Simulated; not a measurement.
## CdF2 monolayer (1T): optical mode 3 Eu to Au single part against strain, fitted and tested on a withheld row

System: CdF2 monolayer (1T), 1 Cd and 2 F in the cell. From the study “CdF2 monolayer (1T): modes against uniaxial strain along a, the zigzag direction, with the width clamped”.

Method: DFT PBE, scalar-relativistic, plane waves, PAW; PAW set soft_1. Settings shared by all rows: cutoff 420 eV, 9×9×1 k-mesh. The width is clamped, so the contraction across the strain that a free sheet shows is left out. These are harmonic frequencies at zero temperature: anharmonic shifts, linewidths and thermal expansion are left out. The starting cell was built on a prototype and not taken from a measurement. Only the zone centre was solved, so an instability at another wavevector cannot show here. In a sheet the LO-TO splitting vanishes at the zone centre, so no such term is missing here.

Optical modes are counted from below at rest and tracked from member to member by their patterns, and modes that stay within 0.3 cm⁻¹ of each other stand once; the cell is clamped and the atoms are relaxed.

Computed values, one withheld:

```tsv
strain (%)	optical mode 3 Eu to Au single part (cm⁻¹)
-3	267.06
-2	?
-1	258.18
0	252.49
1	246.07
2	238.71
3	230.87
4	222.09
5	212.81
```

Q: What optical mode 3 Eu to Au single part should the row at strain = -2 % hold? Fit a suitable law to the other rows.

**Law.** A mode that keeps its pattern shifts smoothly with strain, linearly at first; a cubic holds the slope and its change. In symbols, ω = c0 + c1 x + c2 x² + c3 x³, x in %, with optical mode 3 Eu to Au single part in cm⁻¹.

**Fit.** Least squares on 8 rows gives c0 = 252.501, c1 = -6.0897, c2 = -0.39665 and c3 = 0.0052858.

```tsv
strain (%)	computed	fit	computed − fit
-3	267.06	267.058	0.002
-1	258.18	258.189	-0.009
0	252.49	252.501	-0.011
1	246.07	246.020	0.050
2	238.71	238.777	-0.067
3	230.87	230.805	0.065
4	222.09	222.134	-0.044
5	212.81	212.797	0.013
```

At zero strain the mode shifts by -6.09 cm⁻¹, or -2.41 %, for each percent of strain.

**Prediction.** At strain = -2 % the law predicts 263.052 cm⁻¹. The computed value is 263.00 cm⁻¹, 0.052 below the prediction (under 0.1 % of it). The row lies between fitted rows, so this is an interpolation. The miss is about equal to the rms residual of the fit, 0.041.

Wall times in the study that this comes from, which may hold more runs than are used here (PBE, CdF2, 3 atoms, k-mesh 9×9×1, cutoff 420 eV), all on 4 threads of Arm Neoverse V2, shared host:

| run | runs | wall time |
| --- | --- | --- |
| cell relaxation | 3 | 2.9 to 8.9 s each |
| DFPT phonons | 9 | 21 to 36 s each |
| relaxation of atoms | 8 | 7.6 to 9.9 s each |

[Logs are printed without paths, hosts, clocks, repeated set-up lines and the standing remarks that a program may print on its own settings, such as how far it seeks lower states.]

[Hosts, paths, dates, database ids (printed as entryN), source tags and the programs' standing remarks are cut or masked in the printed files.]
